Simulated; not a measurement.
# GaAs (model cell, started as rocksalt type): from the cell to its phonons, part 2 of 2

Aim: the vibrations of GaAs (model cell, started as rocksalt type), their spectra, and whether the structure is stable.

DFT PBE, scalar-relativistic, plane waves, PAW; PAW set soft_1.

So far. Step 3 (Tight relaxation): The forces vanish by symmetry and the pressure is 0.006 GPa, within the tolerances set. The cell now holds 19.59 Å³/atom. The relaxed cell has a = 5.391 Å (conventional setting).

The structure was built from a prototype and need not be the compound's stable phase.

## Step 4: Modes at Γ

The zone centre comes first: it holds the modes that light can see, as far as symmetry allows. No field response is asked, since the mesh shows no gap.

File input.yaml:

```yaml
crystal:
  lattice:
    - [0.0, 2.6955587339, 2.6955587339]
    - [2.6955587339, 0.0, 2.6955587339]
    - [2.6955587339, 2.6955587339, 0.0]
  atoms:
    - { symbol: Ga, position: [0.0, 0.0, 0.0] }
    - { symbol: As, position: [0.5, 0.5, 0.5] }
kpoints:
  mp_grid: { grid: [16, 16, 16] }
hamiltonian:
  xc: pbe
  pseudopotentials: { kind: paw, paw: { folder: soft_1 } }
scf:
  occupations: { method: methfessel_paxton, width: 0.2 }
output:
  eigenvalues: true
phonons:
  method: dfpt
```

Run with:

```sh
dft run input.yaml --threads 4 --pin off --max-ram 10240MiB --backend cpu --events-out ev --progress --plain --runs-dir out
```

Numbers of over 12 decimals in the logs are rounded to 6 here.

Log:

```text
[...]
Crystal: 2 atoms, lattice volume = 39.172 Å³
Basis set: ecut = 420 eV, 749 PW (Γ), exchange–correlation on 54×54×54 points (8 copies of the dense FFT grid, shifted against one another)
Bands: 18, of which v1, the nominal top of the filled ones, is band 14 counted from 1 (13 counted from 0)
Symmetry: 48 space group operations
k-points: 349 of 4096 (irreducible under 8 space group operations, time reversal used)
[...]
SCF iter   1: F=—  HF=-8639.272105 eV  |F-HF|=—  |Δ(HF+E_count)|=         —  Δρ=3.54e-2  dr2=2.01e-1  ethr=3.10e-3  ⟨swp⟩=5.0  Hψ=28332  notcnv=0
[...]
SCF iter  11: F=-8639.223063 eV  HF=-8639.223063 eV  |F-HF|=3.64e-12  |Δ(HF+E_count)|=  3.46e-11  S|Δr|=    0.00e0  Δρ=1.10e-7  dr2=3.29e-12  ethr=1.00e-12  ⟨swp⟩=4.1  Hψ=32182  notcnv=0
SCF 1 converged in 11 iterations: F = -8639.223063 eV  dr2 = 3.29e-12
[...]
DFPT response loops at Γ: preconditioner auto → Kerker (q_TF=auto, 2.580 Å⁻¹) (partly filled bands, converged f_vac=0.000); β = 1.00, the filter's whole step (`scf.mixing.beta` (0.50) is not read by the response loops under this deck's `scf.mixing.preconditioner`; to damp them name `kerker` or `kerker_dos`, under which they read `scf.mixing.beta`, and type it under 1.00, their step now; both keys bind the ground state too); Broyden in place of MSR1
SCF converged after 11 iterations
[...]
Free energy (F): -8639.223063 eV
[...]
Internal energy: -8639.221533 eV  (E = F + TS)
E sigma→0 (E₀):  -8639.222681 eV
Entropy (-TS):   -0.001530 eV (-0.765 meV/atom)
Fermi energy:    9.834942 eV
[...]
--- Band table (eV; the first three rows and the last of 349) ---
  k-point 0: bands = [... 10 lower, -3.2445, 9.7126, 9.8783, 9.8783, 9.8783, 17.1738, 17.1738, 17.1738]
  k-point 1: bands = [... 10 lower, -3.1926, 8.6864, 9.8744, 9.8744, 10.7860, 16.7784, 16.9252, 16.9252]
  k-point 2: bands = [... 10 lower, -3.0381, 7.5245, 9.8671, 9.8671, 11.5781, 16.1251, 16.1251, 16.2176]
  k-point 348: bands = [... 10 lower, -0.0028, 4.1870, 5.5219, 5.5219, 12.1858, 13.9172, 17.4734, 17.4734]
--- Phonons (Γ-DFPT): 2 representative perturbations + reference, on 349 of 4096 k-points (Σ response iterations 6) ---
  k mesh reduced under 8 symmetry operations, with k and −k counted as one. Each operation leaves every solved perturbation unchanged. A smaller set is not used because it would not reduce the number of displacements times k-points to solve
  ASR residual: 6.457e-5 → 0.000e0 eV/Å²; symmetrization residual: 6.553e-6 eV/Å²
  ASR residual per site (eV/Å²): 6.46e-5 4.88e-5
  Γ frequencies (cm⁻¹): 0.00 0.00 0.00 107.98 107.98 107.98
  non-analytic LO–TO correction: not included (Born effective charges unavailable; polar crystals: no LO–TO splitting at Γ)
```

It took 12 s on 4 threads of AMD EPYC 9R14 (Zen 4), shared host; peak memory 1.1 GiB; 43 s of CPU time.

Reading the cycles: dr2 is the Hartree energy of the density residual (eV), the measure of convergence; HF is the Harris–Foulkes estimate of the energy, which meets the free energy F at convergence.

Numbers from this step:

| Property | Result |
| --- | --- |
| sum-rule residual before enforcement | 6.46e-5 eV/Å² |
| point group | m-3m |
| highest optical mode at the zone centre (no LO-TO term) | 108.0 cm⁻¹ |
| lowest optical zone-centre mode | 108.0 cm⁻¹ |

Patterns of degenerate modes are one choice out of their space. Modes at Γ, with each element's share of the kinetic energy:

```tsv
mode	frequency (cm⁻¹)	symmetry	Ga %	As %
1	0.0	acoustic	48	52
2	0.0	acoustic	48	52
3	0.0	acoustic	48	52
4	108.0	T1u	52	48
5	108.0	T1u	52	48
6	108.0	T1u	52	48
```

Displacements in mode 6 (108.0 cm⁻¹), the largest set to 1:
```
Ga1  0.00  1.00  0.00
As2  0.00 -0.93  0.00
```

Before it was imposed, the acoustic sum rule was missed by 6.5e-5 eV/Å². Small misses are needed for a sound result but don't prove that mesh and cutoff are converged. The lowest optical mode is real, 108 cm⁻¹.

## Step 5: Phonons on a q mesh

Stability and thermal properties need the whole zone. Linear response on a 4×4×4 q mesh gives force constants as far as a supercell of that size would.

input.yaml, as its differences from that of step 4:

```diff
@@ -19 +19,8 @@
   method: dfpt
+  qmesh: [4, 4, 4]
+  temperatures: { t_max: 1000, t_step: 50 }
+  qpath:
+    path:
+      - [[0.0, 0.0, 0.0], [0.5, 0.0, 0.5], [0.625, 0.25, 0.625]]
+      - [[0.375, 0.375, 0.75], [0.0, 0.0, 0.0], [0.5, 0.5, 0.5], [0.5, 0.25, 0.75], [0.5, 0.0, 0.5]]
+    npoints: 10
```

Log:

```text
[...]
Crystal: 2 atoms, lattice volume = 39.172 Å³
Basis set: ecut = 420 eV, 749 PW (Γ), exchange–correlation on 54×54×54 points (8 copies of the dense FFT grid, shifted against one another)
Bands: 18, of which v1, the nominal top of the filled ones, is band 14 counted from 1 (13 counted from 0)
Symmetry: 48 space group operations
k-points: 145 of 4096
[...]
SCF iter   1: F=—  HF=-8639.272112 eV  |F-HF|=—  |Δ(HF+E_count)|=         —  Δρ=3.54e-2  dr2=2.01e-1  ethr=3.10e-3  ⟨swp⟩=5.0  Hψ=11726  notcnv=0
[...]
SCF iter  11: F=-8639.223063 eV  HF=-8639.223063 eV  |F-HF|=3.64e-12  |Δ(HF+E_count)|=  3.64e-11  S|Δr|=    0.00e0  Δρ=1.09e-7  dr2=3.21e-12  ethr=1.00e-12  ⟨swp⟩=4.1  Hψ=13231  notcnv=0
SCF 1 converged in 11 iterations: F = -8639.223063 eV  dr2 = 3.21e-12
[...]
SCF iter   1: F=—  HF=-8639.223063 eV  |F-HF|=—  |Δ(HF+E_count)|=         —  Δρ=2.91e-7  dr2=1.42e-11  ethr=4.21e-8  ⟨swp⟩=2.8  Hψ=18429  notcnv=0
eigensolver tolerance schedule: the retry pair's looser diagonalisation over-reported the residual by 832384.14 of it (diagonalisation noise at an unbounded share of the residual, at the tolerance the schedule requests for it); recorded, not acted on — ethr = c·dr2/N_el stays at c = 1.0e-1
[...]
SCF iter   2: F=—  HF=-8639.223063 eV  |F-HF|=—  |Δ(HF+E_count)|=   1.10e-7  S|Δr|=    0.00e0  Δρ=2.09e-7  dr2=8.81e-12  ethr=1.00e-12  ⟨swp⟩=2.9  Hψ=12396  notcnv=0
SCF iter   3: F=-8639.223063 eV  HF=-8639.223063 eV  |F-HF|=0.00e0  |Δ(HF+E_count)|=    0.00e0  S|Δr|=    0.00e0  Δρ=1.32e-7  dr2=3.72e-12  ethr=1.00e-12  ⟨swp⟩=2.0  Hψ=6529  notcnv=0
SCF 2 converged in 3 iterations: F = -8639.223063 eV  dr2 = 3.72e-12
phonons: the bands overlap, so this run is a metal and interpolates without the dipole-dipole term. If the crystal is really an insulator or semiconductor, its LO-TO splitting is missing
NSCF: frozen V_eff on 145 k-points
[...]
DFPT response loops at q = (0, 0, 0) (fractional): preconditioner auto → Kerker (q_TF=auto, 2.580 Å⁻¹) (partly filled bands, converged f_vac=0.000); β = 1.00, the filter's whole step (`scf.mixing.beta` (0.50) is not read by the response loops under this deck's `scf.mixing.preconditioner`; to damp them name `kerker` or `kerker_dos`, under which they read `scf.mixing.beta`, and type it under 1.00, their step now; both keys bind the ground state too); Broyden in place of MSR1
[...]
SCF converged after 11 iterations
[...]
Free energy (F): -8639.223063 eV
[...]
Internal energy: -8639.221533 eV  (E = F + TS)
E sigma→0 (E₀):  -8639.222681 eV
Entropy (-TS):   -0.001530 eV (-0.765 meV/atom)
Fermi energy:    9.834942 eV
[...]
--- Band table (eV; the first three rows and the last of 145) ---
  k-point 0: bands = [... 10 lower, -3.2445, 9.7126, 9.8783, 9.8783, 9.8783, 17.1738, 17.1738, 17.1738]
  k-point 1: bands = [... 10 lower, -3.1926, 8.6864, 9.8744, 9.8744, 10.7860, 16.7784, 16.9252, 16.9252]
  k-point 2: bands = [... 10 lower, -3.0381, 7.5245, 9.8671, 9.8671, 11.5781, 16.1251, 16.1251, 16.2176]
  k-point 144: bands = [... 10 lower, -0.0028, 4.1870, 5.5219, 5.5219, 12.1858, 13.9172, 17.4734, 17.4734]
--- Phonons (Γ-DFPT): 2 representative perturbations + reference (Σ response iterations 6) ---
  ASR residual: 4.857e-5 → 0.000e0 eV/Å²; symmetrization residual: 7.659e-6 eV/Å²
  ASR residual per site (eV/Å²): 3.04e-5 4.86e-5
  Γ frequencies (cm⁻¹): 0.00 0.00 0.00 107.98 107.98 107.98
--- Phonons (arbitrary-q DFPT): 8 irreducible q on the 4×4×4 mesh ---
  q = [0.0000, 0.0000, 0.0000] (star 1, of the zone-centre solve; hermiticity 9.89e-6, symmetrization 2.01e-11): -0.00 0.00 0.00 107.98 107.98 107.98
  q = [0.0000, 0.0000, 0.2500] (star 8, 2 solved perturbations on 2176 of 4096 k-point pairs; hermiticity 4.49e-6, symmetrization 1.24e-11): 16.99 16.99 81.34 81.34 96.61 122.50
[...]
q = [0.0000, 0.2500, 0.2500] (star 6, 4 solved perturbations in 3616 linear systems a pass and spin channel, the states on 1160 of 4096 k-point pairs; hermiticity 3.70e-6, symmetrization 1.69e-12): 32.45 32.45 89.20 119.74 119.74 125.98
[...]
sum rule: each row above includes the acoustic sum rule's correction from the zone centre's row sums; it moved no ω² by more than (0.42 cm⁻¹)²
  mesh force constants: q→R imaginary residual 6.21e-18; ASR residual 4.857e-5 → 0.000e0 eV/Å²; symmetrization residual 3.109e-15 eV/Å²
  interpolated dispersion: 62 rows × 6 modes
  density of states and harmonic sums: on the 20×20×20 q-mesh, interpolated from the force constants of a 4×4×4 supercell (no non-analytic term)
  largest difference from the sums on the solved wave vectors: F 2.24e-2 eV, S 2.46e-5 and C_V 3.43e-6 eV/K
  zero-point energy: 0.036592 eV/cell   skipped modes (ω ≤ 0): 24, of them read as no rigid motion or as one in doubt: 21 (7.200e-2 modes/cell left out, lowest -36.25 cm⁻¹)   left out of the sums: 1.21e-2 of the cell's modes: C_V's classical limit lies that fraction below 3 k_B per atom; for a crystal, a wire or a layer, F and S can be off by more, and a phonons.interpolated_qmesh denser along its periods is the remedy for the sampling
```

Run time: 6.7 min. Hardware: 4 threads; peak memory 5.9 GiB.

Numbers from this step:

| Property | Result |
| --- | --- |
| sum-rule residual before enforcement | 4.86e-5 eV/Å² |
| lowest frequency on the path | -36.25 cm⁻¹ |
| highest frequency on the path or at a solved wavevector | 168 cm⁻¹ |
| lowest mode on the q mesh (acoustic modes at Γ apart) | 16.99 cm⁻¹ |

Frequencies (cm⁻¹) solved at each irreducible wavevector; negative means imaginary. Frequencies by wavevector, by row:

```tsv
q in reciprocal lattice units	star	mode 1	mode 2	mode 3	mode 4	mode 5	mode 6
0 0 0	1	0	0	0	108	108	108
0 0 0.25	8	17	17	81.3	81.3	96.6	122.5
0 0 -0.5	4	66.9	66.9	107	107	134.8	145.2
0 0.25 0.25	6	32.5	32.5	89.2	119.7	119.7	126
0 0.25 -0.5	24	59.1	88.5	99.3	109.6	131.6	155.1
0 0.25 -0.25	12	40.5	59.3	111.6	117.7	133.2	135.3
0 -0.5 -0.5	3	31.1	31.1	67.7	133.7	133.7	164.2
0.25 -0.5 -0.25	6	63.2	63.2	109	122.2	150.7	150.7
```

Interpolated from a 4×4×4 q mesh. Phonon branches along the path, in cm⁻¹:

```tsv
point	branch 1	branch 2	branch 3	branch 4	branch 5	branch 6
Γ	0	0	0	108	108	108
halfway	32	32	89	120	120	126
X	31	31	68	134	134	164
halfway	46	60	67	125	135	167
U	63	66	97	111	138	168
jump to K	63	66	97	111	138	168
halfway	-30	49	100	104	112	122
Γ	0	0	0	108	108	108
halfway	17	17	81	81	97	122
L	67	67	107	107	135	145
halfway	68	91	97	123	133	150
W	63	63	109	122	151	151
halfway	45	67	82	126	132	166
X	31	31	68	134	134	164
```

The phonon branches as a text plot (rows in cm⁻¹):

```
    164 |           ********                                *****
    155 |         **        *                          *** *
    147 |                                       *** *** ****
    138 |        **** *********                ******  *    *
    130 |      ***   **      ***             ***     **      ****
    121 |      *       **   *****          ** *      *********
    113 |    ** **       ***********    ***  *     **     *
    104 |****                  **********      ******    * *
     96 |         **      *     *   *    *  * *      ****   **
     87 |      *         *       ***      *  *      * **
     79 |           *   *                  **      *    *
     70 |    **      ******       **             **   ***   *****
     62 |              * ******           *     *  ***   ***
     53 |   *           *      *    *          *            **
     45 |              *     ** **       *                     *
     36 |  * ***      *           **          *               ***
     28 |   *   ******               *                          *
     19 | **                   *    *   * ****
     11 | *                          *   *
      2 |*                            ***
     -7 |                            *
    -15 |                           *
    -24 |                         **
    -32 |                       **
         Γ           X  U|K            Γ         L        W     X
```

The phonon density of states has structure finer than the step of the table below, so its rows give means over 5 cm⁻¹, whole bins alone (the curve runs from -37 to 169 cm⁻¹). Peaks (cm⁻¹: height): 63.0: 0.0684, 97.0: 0.0697, 123.0: 0.0814, 133.0: 0.117.

Tetrahedra on a 20×20×20 mesh, mean over bins of 2 cm-1. Interpolated from a 4×4×4 q mesh. Phonon density of states against wavenumber; means over each step:

```tsv
wavenumber (cm⁻¹)	phonon density of states (1/cm⁻¹/cell)
-30	0.00153
-25	0.00221
-20	0.00216
-15	0.00207
-10	0.00212
-5	0.00237
0	0.00269
5	0.00318
10	0.00319
15	0.00322
20	0.00409
25	0.00595
30	0.0118
35	0.0212
40	0.0244
45	0.0271
50	0.0302
55	0.0357
60	0.0480
65	0.0587
70	0.0401
75	0.0339
80	0.0371
85	0.0409
90	0.0411
95	0.0527
100	0.0675
105	0.0560
110	0.0483
115	0.0455
120	0.0664
125	0.0581
130	0.0685
135	0.0919
140	0.0440
145	0.0291
150	0.0259
155	0.0243
160	0.0192
165	0.0160
```

The partial phonon density of states has structure finer than the step of the table below, so its rows give means over 5 cm⁻¹, whole bins alone (the curve runs from -46.5 to 182 cm⁻¹). Peaks (cm⁻¹: height): As 64.4: 0.0394, 98.9: 0.0301, 122.0: 0.0237, 134.9: 0.0438; Ga 67.2: 0.0242, 98.9: 0.0421, 122.0: 0.0503, 133.5: 0.0537.

Phonopy on the run's constants, 19x19x19 mesh, Gaussian sigma 2.0 cm-1. Interpolated from a 4×4×4 q mesh. Partial phonon density of states against wavenumber; means over each step; values in 1/cm⁻¹/cell:

```tsv
wavenumber (cm⁻¹)	As	Ga
-40	1.4e-4	0
-35	0.00107	4.7e-6
-30	0.00150	1.2e-5
-25	0.00291	5.2e-5
-20	0.00321	8.7e-5
-15	0.00320	2.2e-4
-10	0.00268	2.4e-4
-5	0.00119	1.3e-4
0	2.4e-4	8.0e-5
5	8.3e-4	4.1e-4
10	0.00151	6.2e-4
15	0.00165	5.5e-4
20	0.00396	0.00116
25	0.00608	0.00195
30	0.00752	0.00498
35	0.0112	0.00887
40	0.0154	0.0104
45	0.0160	0.0104
50	0.0177	0.0115
55	0.0238	0.0137
60	0.0312	0.0151
65	0.0358	0.0218
70	0.0214	0.0205
75	0.0167	0.0172
80	0.0163	0.0188
85	0.0177	0.0243
90	0.0167	0.0268
95	0.0205	0.0307
100	0.0268	0.0388
105	0.0196	0.0348
110	0.0176	0.0353
115	0.0159	0.0282
120	0.0216	0.0420
125	0.0194	0.0405
130	0.0278	0.0446
135	0.0410	0.0439
140	0.0283	0.0186
145	0.0200	0.00929
150	0.0193	0.00743
155	0.0169	0.00637
160	0.0142	0.00514
165	0.0114	0.00394
170	0.00232	7.9e-4
175	1.6e-5	3.9e-6
180	0	0
```

Second derivatives of the energy by pair, one row for each kind of neighbour of each atom listed. Each entry sums the pair over the periodic images of the supercell that the q mesh stands for, and in a polar crystal it holds the long-range dipole part too. Force constants by pair, by row:

```tsv
atom	neighbour	distance (Å)	third of the trace (eV/Å²)	along the pair's line (eV/Å²)
Ga1	itself	0	2.887	–
Ga1	As	2.696	-0.1746	-0.8659
Ga1	Ga	3.812	-0.0847	-0.2829
Ga1	As	4.669	0.0123	0.0572
Ga1	Ga	5.391	-0.1378	-0.4443
Ga1	As	6.027	-0.0066	0.0294
Ga1	Ga	6.603	-0.002	-0.0073
As2	itself	0	2.983	–
As2	Ga	2.696	-0.1746	-0.8659
As2	As	3.812	-0.2407	-0.7731
As2	Ga	4.669	0.0123	0.0572
As2	As	5.391	0.0878	0.2955
As2	Ga	6.027	-0.0066	0.0294
As2	As	6.603	0.0264	0.0388
```

Symmetry leaves 8 wavevectors to solve. The lowest mode among them, the acoustic zeros apart, lies at q = (0, 0, 0.25) and is real, 17.0 cm⁻¹. Between them the interpolated path dips to 36i cm⁻¹.

## Step 6: Isotope substitution

An isotope changes the mass and not the force constants, so no new electronic calculation is needed; the shifts show which modes move this element.

The same force constants with the mass of Ga changed from 69.723 to 70.925 u (phonopy, no LO-TO term). Both lists are sorted by frequency; levels can cross, so a row need not hold one and the same mode. Modes under 3 cm⁻¹ are left out. Isotope shifts, by row:

```tsv
q	rank	natural mass (cm⁻¹)	changed mass (cm⁻¹)
0 0 0	4	108	107.5
0 0 0	5	108	107.5
0 0 0	6	108	107.5
0 0 0.25	1	16.99	16.99
0 0 0.25	2	16.99	16.99
0 0 0.25	3	81.34	80.65
0 0 0.25	4	81.34	80.65
0 0 0.25	5	96.61	96
0 0 0.25	6	122.5	122.2
0 0 -0.5	1	66.89	66.89
0 0 -0.5	2	66.89	66.89
0 0 -0.5	3	107	106
0 0 -0.5	4	107	106
0 0 -0.5	5	134.8	134.8
0 0 -0.5	6	145.2	143.9
0 0.25 0.25	1	32.45	32.29
0 0.25 0.25	2	32.45	32.29
0 0.25 0.25	3	89.2	89.2
0 0.25 0.25	4	119.7	119.3
0 0.25 0.25	5	119.7	119.3
0 0.25 0.25	6	126	124.9
```

A mode of this element alone would shift by -0.85 %. The highest zone-centre frequency without the field goes from 108.0 to 107.5 cm⁻¹ (-0.4 %). The product of the frequency ratios over all optical modes at Γ is 0.987; the product rule, (m/m′)^(3k/2) (M′/M)^(3/2) with k = 1 such atoms and M the mass of the cell, gives 0.987.

## Step 7: What came out

- space group after relaxation (within 0.01 Å): Fm-3m
- volume per atom: 19.6 Å³
- electronic character: no gap on this mesh
- highest optical mode at the zone centre (no LO-TO term): 108 cm⁻¹
- lowest optical zone-centre mode: 108 cm⁻¹
- lowest mode on the q mesh (acoustic modes at Γ apart): 17.0 cm⁻¹
- highest frequency on the path or at a solved wavevector: 168 cm⁻¹
- imaginary modes on the 4×4×4 q mesh: none

What this shows: No mode is imaginary at the 8 irreducible wavevectors solved, but between them the interpolated path dips to 36.3i cm⁻¹, so stability is not settled. The optical modes at Γ form one degenerate level at 108 cm⁻¹. The interpolated path dips to 36i cm⁻¹ between the solved wavevectors, which may come from the interpolation; a denser q mesh would tell. With no gap, or one that is small against the smearing, the frequencies hang on the k mesh and the smearing, most of all near Kohn anomalies. The starting cell was built on a prototype and not taken from a measurement, so the phase need not exist. These are harmonic frequencies at zero temperature: anharmonic shifts, linewidths and thermal expansion are left out.

[Logs are printed without paths, hosts, clocks, repeated set-up lines and the standing remarks that a program may print on its own settings, such as how far it seeks lower states.]

[Hosts, paths, dates, database ids (printed as entryN), source tags and the programs' standing remarks are cut or masked in the printed files.]
